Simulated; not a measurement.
# (KCl)1(PbSe)3 [001] superlattice, started as rocksalt type: phonon inputs changed, part 2 of 2

Wanted: the effect of changed and faulty phonon settings on (KCl)1(PbSe)3 [001] superlattice, started as rocksalt type.

DFT PBEsol, scalar-relativistic, plane waves, PAW.

So far: The starting structure; Zone-centre response.

The structure was built from a prototype and need not be the compound's stable phase.

## Step 2: Zone-centre response (continued)

Without the LO-TO term. Patterns of degenerate modes are one choice out of their space. The modes at Γ (shares of kinetic energy by element, %):

| mode | frequency (cm⁻¹) | symmetry | Cl % | K % | Pb % | Se % |
| --- | --- | --- | --- | --- | --- | --- |
| 1 | 0.0 | acoustic | 4 | 4 | 67 | 25 |
| 2 | 0.0 | acoustic | 4 | 4 | 67 | 25 |
| 3 | 0.0 | acoustic | 4 | 4 | 67 | 25 |
| 4 | 19.1 | A2u | 59 | 1 | 32 | 8 |
| 5 | 22.0 | Eu | 3 | 4 | 50 | 43 |
| 6 | 22.0 | Eu | 3 | 4 | 50 | 43 |
| 7 | 27.2 | Eg | 0 | 0 | 91 | 9 |
| 8 | 27.2 | Eg | 0 | 0 | 91 | 9 |
| 9 | 36.7 | Eu | 5 | 6 | 45 | 44 |
| 10 | 36.7 | Eu | 5 | 6 | 45 | 44 |
| 11 | 40.9 | Eu | 33 | 41 | 21 | 5 |
| 12 | 40.9 | Eu | 33 | 41 | 21 | 5 |
| 13 | 51.8 | Eg | 0 | 0 | 9 | 91 |
| 14 | 51.8 | Eg | 0 | 0 | 9 | 91 |
| 15 | 60.2 | A2u | 21 | 1 | 62 | 15 |
| 16 | 68.4 | A1g | 0 | 0 | 96 | 4 |
| 17 | 88.7 | Eu | 0 | 0 | 17 | 83 |
| 18 | 88.7 | Eu | 0 | 0 | 17 | 83 |
| 19 | 99.4 | A2u | 0 | 17 | 23 | 60 |
| 20 | 127.5 | A1g | 0 | 0 | 4 | 96 |
| 21 | 135.2 | A2u | 1 | 59 | 3 | 36 |
| 22 | 148.3 | A2u | 14 | 19 | 12 | 55 |
| 23 | 166.8 | Eu | 55 | 45 | 0 | 0 |
| 24 | 166.8 | Eu | 55 | 45 | 0 | 0 |

Displacements in mode 4 (19.1 cm⁻¹), the largest set to 1:
```
Cl1  0.00  0.00  1.00
K2   0.00  0.00  0.10
Pb3  0.00  0.00 -0.21
Pb4  0.00  0.00  0.07
Pb5  0.00  0.00 -0.21
Se6  0.00  0.00  0.11
Se7  0.00  0.00  0.18
Se8  0.00  0.00  0.11
```

Displacements in mode 10 (36.7 cm⁻¹), the largest set to 1:
```
Cl1 -0.74  0.03  0.00
K2  -0.76  0.03  0.00
Pb3  0.00  0.00  0.00
Pb4  0.91 -0.04  0.00
Pb5  0.00  0.00  0.00
Se6 -1.00  0.04  0.00
Se7  0.33 -0.01  0.00
Se8 -1.00  0.04  0.00
```

Before it was imposed, the acoustic sum rule was missed by 1.2e-4 eV/Å² and the charge sum rule by 0.063 e. The charge miss is large and points to the mesh or the basis. The lowest optical mode is real, 19.1 cm⁻¹.

The log warns of the k mesh: “the force constants stand on the 8×8×2 k-mesh, whose period is 8.88 times the interband length at k = (0.0000, -0.5000, 0.0000), direct gap 0.692 eV, under 14: take them and everything formed from them as unconverged”.

## Step 3: Test: a typed displacement of 0.03 Å

The change under test: a typed displacement of 0.03 Å. A short step drowns in force noise and a long one picks up anharmonic terms. Against the base run the input also has finite displacements, to which this key belongs, in place of linear response, in the unit cell, no field response and no Raman tensors.

input.yaml

```yaml
crystal:
  lattice:
    - [3.0523190738, 3.0523190738, 0.0]
    - [-3.0523190738, 3.0523190738, 0.0]
    - [0.0, 0.0, 12.4783376722]
  atoms:
    - { symbol: Cl, position: [0.5, 0.5, 0.0] }
    - { symbol: K, position: [0.0, 0.0, 0.0] }
    - { symbol: Pb, position: [0.5, 0.5, 0.2598784932] }
    - { symbol: Pb, position: [0.0, 0.0, 0.5] }
    - { symbol: Pb, position: [0.5, 0.5, 0.7401215068] }
    - { symbol: Se, position: [0.0, 0.0, 0.2593336302] }
    - { symbol: Se, position: [0.5, 0.5, 0.5] }
    - { symbol: Se, position: [0.0, 0.0, 0.7406663698] }
kpoints:
  mp_grid: { grid: [8, 8, 2] }
hamiltonian:
  xc: pbesol
scf:
  occupations: { method: fixed }
output:
  eigenvalues: true
phonons:
  method: fd
  supercell: [1, 1, 1]
  amplitude: 0.03
```

On the command line:

```console
$ dft run input.yaml --threads 4 --pin off --max-ram 14336MiB --backend cpu --events-out ev --progress --plain --runs-dir out
```

Numbers of over 12 decimals in the logs are rounded to 6 here.

The log of the run:

```text
[...]
Crystal: 8 atoms, lattice volume = 232.513 Å³
Basis set: ecut = 420 eV, 4553 PW (Γ), exchange–correlation on 60×60×180 points (8 copies of the dense FFT grid, shifted against one another)
Bands: 64, of which v1, the nominal top of the filled ones, is band 53 counted from 1 (52 counted from 0)
Symmetry: 16 space group operations
k-points: 30 of 128
[...]
SCF iter   1: F=—  HF=-54121.035402 eV  |F-HF|=—  |Δ(HF+E_count)|=         —  Δρ=3.05e-3  dr2=4.06e-2  ethr=1.77e-3  ⟨swp⟩=5.0  Hψ=6613  notcnv=0  defer=244
[...]
SCF iter  10: F=-54121.023777 eV  HF=-54121.023777 eV  |F-HF|=7.28e-12  |Δ(HF+E_count)|=   1.30e-9  Δρ=1.98e-7  dr2=1.18e-10  ethr=1.00e-12  ⟨swp⟩=12.5  Hψ=10709  notcnv=0
SCF 1 converged in 10 iterations: F = -54121.023777 eV  dr2 = 1.18e-10
[...]
Symmetry: 2 space group operations
k-points: 42 of 128 (time reversal used)
[...]
iter 1 solved again at ethr=4.93e-6 eV; its pass at ethr=3.10e-3 eV (dr2=5.23e-3 eV) is discarded
[...]
SCF iter   9: F=-54121.022847 eV  HF=-54121.022847 eV  |F-HF|=0.00e0  |Δ(HF+E_count)|=  7.28e-10  Δρ=6.93e-8  dr2=1.51e-11  ethr=1.00e-12  ⟨swp⟩=4.5  Hψ=9392  notcnv=0
SCF 2 converged in 9 iterations: F = -54121.022847 eV  dr2 = 1.51e-11
[...]
SCF iter   9: F=-54121.022623 eV  HF=-54121.022623 eV  |F-HF|=2.91e-11  |Δ(HF+E_count)|=  4.37e-11  Δρ=6.73e-8  dr2=1.36e-11  ethr=1.00e-12  ⟨swp⟩=3.3  Hψ=10607  notcnv=0
SCF 3 converged in 9 iterations: F = -54121.022623 eV  dr2 = 1.36e-11
[...]
SCF iter   8: F=-54121.023067 eV  HF=-54121.023067 eV  |F-HF|=1.38e-10  |Δ(HF+E_count)|=   1.25e-9  Δρ=1.52e-7  dr2=7.15e-11  ethr=1.00e-12  ⟨swp⟩=5.0  Hψ=9757  notcnv=0
SCF 4 converged in 8 iterations: F = -54121.023067 eV  dr2 = 7.15e-11
[...]
SCF iter   9: F=-54121.022568 eV  HF=-54121.022568 eV  |F-HF|=7.28e-12  |Δ(HF+E_count)|=  4.37e-11  Δρ=7.25e-8  dr2=3.41e-11  ethr=1.00e-12  ⟨swp⟩=4.5  Hψ=9375  notcnv=0
SCF 5 converged in 9 iterations: F = -54121.022568 eV  dr2 = 3.41e-11
[...]
SCF iter   9: F=-54121.023053 eV  HF=-54121.023053 eV  |F-HF|=5.09e-11  |Δ(HF+E_count)|=  7.28e-11  Δρ=6.94e-8  dr2=4.07e-11  ethr=1.00e-12  ⟨swp⟩=4.5  Hψ=9307  notcnv=0
SCF 6 converged in 9 iterations: F = -54121.023053 eV  dr2 = 4.07e-11
[...]
SCF iter   6: F=-54121.023053 eV  HF=-54121.023053 eV  |F-HF|=3.64e-11  |Δ(HF+E_count)|=  1.09e-10  Δρ=1.37e-7  dr2=8.81e-11  ethr=1.00e-12  ⟨swp⟩=4.8  Hψ=9415  notcnv=0
SCF 7 converged in 6 iterations: F = -54121.023053 eV  dr2 = 8.81e-11
[...]
SCF iter   9: F=-54121.023214 eV  HF=-54121.023214 eV  |F-HF|=7.28e-12  |Δ(HF+E_count)|=  7.28e-12  Δρ=8.78e-8  dr2=3.12e-11  ethr=1.00e-12  ⟨swp⟩=4.9  Hψ=9621  notcnv=0
SCF 8 converged in 9 iterations: F = -54121.023214 eV  dr2 = 3.12e-11
[...]
SCF iter   7: F=-54121.023202 eV  HF=-54121.023202 eV  |F-HF|=0.00e0  |Δ(HF+E_count)|=  7.28e-12  Δρ=4.96e-8  dr2=6.02e-12  ethr=1.00e-12  ⟨swp⟩=4.2  Hψ=9317  notcnv=0
SCF 9 converged in 7 iterations: F = -54121.023202 eV  dr2 = 6.02e-12
SCF converged after 10 iterations
Free energy (F): -54121.023777 eV
[...]
Internal energy: -54121.023777 eV  (E = F + TS)
E sigma→0 (E₀):  -54121.023777 eV
Fermi energy:    7.370604 eV
[...]
--- Forces (eV/Å), atoms counted from 1 ---
  atom   1  Cl     0.00000000    -0.00000000     0.00000000
  atom   2  K     -0.00000000     0.00000000     0.00000000
  atom   3  Pb     0.00000000    -0.00000000     0.00088275
  atom   4  Pb     0.00000000    -0.00000000     0.00000000
  atom   5  Pb     0.00000000    -0.00000000    -0.00088275
  atom   6  Se     0.00000000    -0.00000000     0.00054124
  atom   7  Se    -0.00000000    -0.00000000     0.00000000
  atom   8  Se     0.00000000    -0.00000000    -0.00054124
  max |Σ_I F_I| component: 1.08e-19 eV/Å
--- Band table (eV; the first three rows and the last of 30) ---
  k-point 0: bands = [... 49 lower, 5.3848, 5.5209, 5.5209, 6.2662, 9.7753, 10.5402, 11.1379, 11.7731, ... 7 higher]
  k-point 1: bands = [... 49 lower, 5.4830, 5.4830, 6.0734, 6.1352, 9.5693, 10.4707, 11.2939, 11.3807, ... 7 higher]
  k-point 2: bands = [... 49 lower, 5.4423, 5.6235, 5.8432, 6.2253, 9.5665, 10.4084, 11.2758, 11.3047, ... 7 higher]
  k-point 29: bands = [... 49 lower, 4.2633, 4.8937, 5.0701, 6.5820, 10.0754, 11.0332, 11.2498, 11.4898, ... 7 higher]
--- Phonons: 8 displaced members + reference (amplitude 0.03 Å, Σ member SCF iterations 66) ---
  symmetry images taken by strict's conditions (phonons.symmetry_images: auto; settled by no image being taken that strict refuses)
  ASR residual: 7.638e-4 → 0.000e0 eV/Å²; symmetrization residual: 4.878e-4 eV/Å²
  largest component of a force at the reference: 8.8e-4 eV/Å
[...]
density of states and harmonic sums: on the 14×14×5 q-mesh, interpolated from the force constants of a 1×1×1 supercell (no non-analytic term)
  largest difference from the sums on the solved wave vectors: F 6.57e-1 eV, S 9.15e-4 and C_V 2.58e-4 eV/K
  zero-point energy: 0.104220 eV/cell   skipped modes (ω ≤ 0): 3   left out of the sums: 1.28e-4 of the cell's modes: C_V's classical limit lies that fraction below 3 k_B per atom; for a crystal, a wire or a layer, F and S can be off by more, and a phonons.interpolated_qmesh denser along its periods is the remedy for the sampling
```

Wall time 2 min (4 threads of Arm Neoverse V1, shared host); peak memory 1 GiB; 7.9 min of CPU time.

This step gave:

- sum-rule residual before enforcement: 7.64e-4 eV/Å²
- highest optical mode at the zone centre (no LO-TO term): 166.9 cm⁻¹
- lowest optical zone-centre mode: 19.36 cm⁻¹

Without the LO-TO term. Patterns of degenerate modes are one choice out of their space. The modes at Γ (shares of kinetic energy by element, %):

| mode | frequency (cm⁻¹) | symmetry | Cl % | K % | Pb % | Se % |
| --- | --- | --- | --- | --- | --- | --- |
| 1 | 0.0 | acoustic | 4 | 4 | 67 | 25 |
| 2 | 0.0 | acoustic | 4 | 4 | 67 | 25 |
| 3 | 0.0 | acoustic | 4 | 4 | 67 | 25 |
| 4 | 19.4 | A2u | 59 | 1 | 32 | 8 |
| 5 | 22.6 | Eu | 4 | 4 | 51 | 41 |
| 6 | 22.6 | Eu | 4 | 4 | 51 | 41 |
| 7 | 27.3 | Eg | 0 | 0 | 91 | 9 |
| 8 | 27.3 | Eg | 0 | 0 | 91 | 9 |
| 9 | 36.8 | Eu | 5 | 6 | 44 | 45 |
| 10 | 36.8 | Eu | 5 | 6 | 44 | 45 |
| 11 | 40.8 | Eu | 33 | 41 | 21 | 5 |
| 12 | 40.8 | Eu | 33 | 41 | 21 | 5 |
| 13 | 52.1 | Eg | 0 | 0 | 9 | 91 |
| 14 | 52.1 | Eg | 0 | 0 | 9 | 91 |
| 15 | 60.2 | A2u | 21 | 1 | 62 | 15 |
| 16 | 68.4 | A1g | 0 | 0 | 96 | 4 |
| 17 | 88.9 | Eu | 0 | 0 | 17 | 83 |
| 18 | 88.9 | Eu | 0 | 0 | 17 | 83 |
| 19 | 99.4 | A2u | 0 | 17 | 23 | 60 |
| 20 | 127.5 | A1g | 0 | 0 | 4 | 96 |
| 21 | 135.3 | A2u | 1 | 59 | 3 | 36 |
| 22 | 148.3 | A2u | 14 | 18 | 12 | 55 |
| 23 | 166.9 | Eu | 55 | 45 | 0 | 0 |
| 24 | 166.9 | Eu | 55 | 45 | 0 | 0 |

With finite displacements and a typed displacement of 0.03 Å in place of linear response, the modes at Γ move by up to 0.6 cm⁻¹.

## Step 4: Results

```json
{
  "highest optical mode at the zone centre (no LO-TO term), base": "167 cm⁻¹",
  "lowest optical zone-centre mode, base": "19.1 cm⁻¹",
  "highest optical mode at the zone centre (no LO-TO term), a typed displacement of 0.03 Å": "167 cm⁻¹",
  "lowest optical zone-centre mode, a typed displacement of 0.03 Å": "19.4 cm⁻¹"
}
```

What this shows: With finite displacements and a typed displacement of 0.03 Å in place of linear response, the modes at Γ move by up to 0.6 cm⁻¹. With the field response the log warns that the k mesh is coarse for the force constants too, so the frequencies may not be converged. Spin-orbit coupling is left out, which can matter for the heavy elements here. The starting cell was built on a prototype and not taken from a measurement, so the phase need not exist. These are harmonic frequencies at zero temperature: anharmonic shifts, linewidths and thermal expansion are left out.

[Logs are printed without paths, hosts, clocks, repeated set-up lines and the standing remarks that a program may print on its own settings, such as how far it seeks lower states.]

[Hosts, paths, dates, database ids (printed as entryN), source tags and the programs' standing remarks are cut or masked in the printed files.]
